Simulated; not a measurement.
Entries from a set of simulations; values are calculated unless marked as measured.

```cif
data_tlpt15
_symmetry_space_group_name_H-M 'P 1'
_symmetry_Int_Tables_number 1
_cell_length_a 5.5437
_cell_length_b 5.5437
_cell_length_c 24.2336
_cell_angle_alpha 90.000
_cell_angle_beta 90.000
_cell_angle_gamma 60.000
_cell_volume 644.99
loop_
_atom_site_label
_atom_site_type_symbol
_atom_site_fract_x
_atom_site_fract_y
_atom_site_fract_z
_atom_site_occupancy
Pt1 Pt 0.00000 0.00000 0.35075 1
Pt2 Pt 0.00000 0.50000 0.35075 1
Pt3 Pt 0.50000 0.00000 0.35075 1
Pt4 Pt 0.50000 0.50000 0.35075 1
Pt5 Pt 0.16667 0.16667 0.44414 1
Pt6 Pt 0.16667 0.66667 0.44414 1
Pt7 Pt 0.66667 0.16667 0.44414 1
Pt8 Pt 0.66667 0.66667 0.44414 1
Pt9 Pt 0.33515 0.33515 0.54030 1
Pt10 Pt 0.33515 0.82970 0.54030 1
Pt11 Pt 0.82970 0.33515 0.54030 1
Pt12 Pt 0.83333 0.83333 0.53926 1
Pt13 Pt 0.99949 0.99949 0.63338 1
Pt14 Pt 0.99949 0.50103 0.63338 1
Pt15 Pt 0.50103 0.99949 0.63338 1
Tl16 Tl 0.50000 0.50000 0.67244 1
_calc_subject 'Simulated STM of Pt(111)-(2x2)-Tl surface alloy'
_calc_method 'plane-wave DFT, PBE, built-in PAW; Tersoff-Hamann images (and 3 further levels or steps)'
_calc_program 'unnamed code'
_calc_settings_of_one_run 'cutoff 420 eV, 12×12×1 k-mesh, Fermi-Dirac occupations, smearing width 0.05 eV, surface Pt(111)-(2x2)-Tl surface alloy, biases (-0.05, -0.4, -1.2, 0.05, 0.4, 1.2) V, heights (3.5) Å, PAW set soft 2'
_calc_cost '6 runs, 15 min in all on 4 threads of Arm Neoverse V2, shared host (the runs of this entry)'
_calc_notes 'The program’s warnings: published levels not confirmed and xc potential rough in thin density. Windows of 0.1 eV or less hold few states of the mesh, so their images are sensitive to sampling. The in-plane cell was held at the value typed in, not relaxed. Spin-orbit coupling is left out, which matters for the bands of elements this heavy.'
_calc_work_function '4.56 eV'
_calc_filled_states_sample_bias_minus_0p05_v_setpoint_the_mean_density_at_3p5_a 'corrugation 0.32 Å, highest over Tl'
_calc_filled_states_sample_bias_minus_0p4_v_setpoint_the_mean_density_at_3p5_a 'corrugation 0.52 Å, highest over Tl'
_calc_filled_states_sample_bias_minus_1p2_v_setpoint_the_mean_density_at_3p5_a 'corrugation 0.51 Å, highest over Tl'
_calc_empty_states_sample_bias_plus_0p05_v_setpoint_the_mean_density_at_3p5_a 'corrugation 1.4 Å, highest over Tl'
_calc_empty_states_sample_bias_plus_0p4_v_setpoint_the_mean_density_at_3p5_a 'corrugation 0.83 Å, highest over Tl'
_calc_empty_states_sample_bias_plus_1p2_v_setpoint_the_mean_density_at_3p5_a 'corrugation 0.56 Å, highest over Tl'
```

[Logs are printed without paths, hosts, clocks, repeated set-up lines and the standing remarks that a program may print on its own settings, such as how far it seeks lower states.]

[Hosts, paths, dates, database ids (printed as entryN), source tags and the programs' standing remarks are cut or masked in the printed files.]
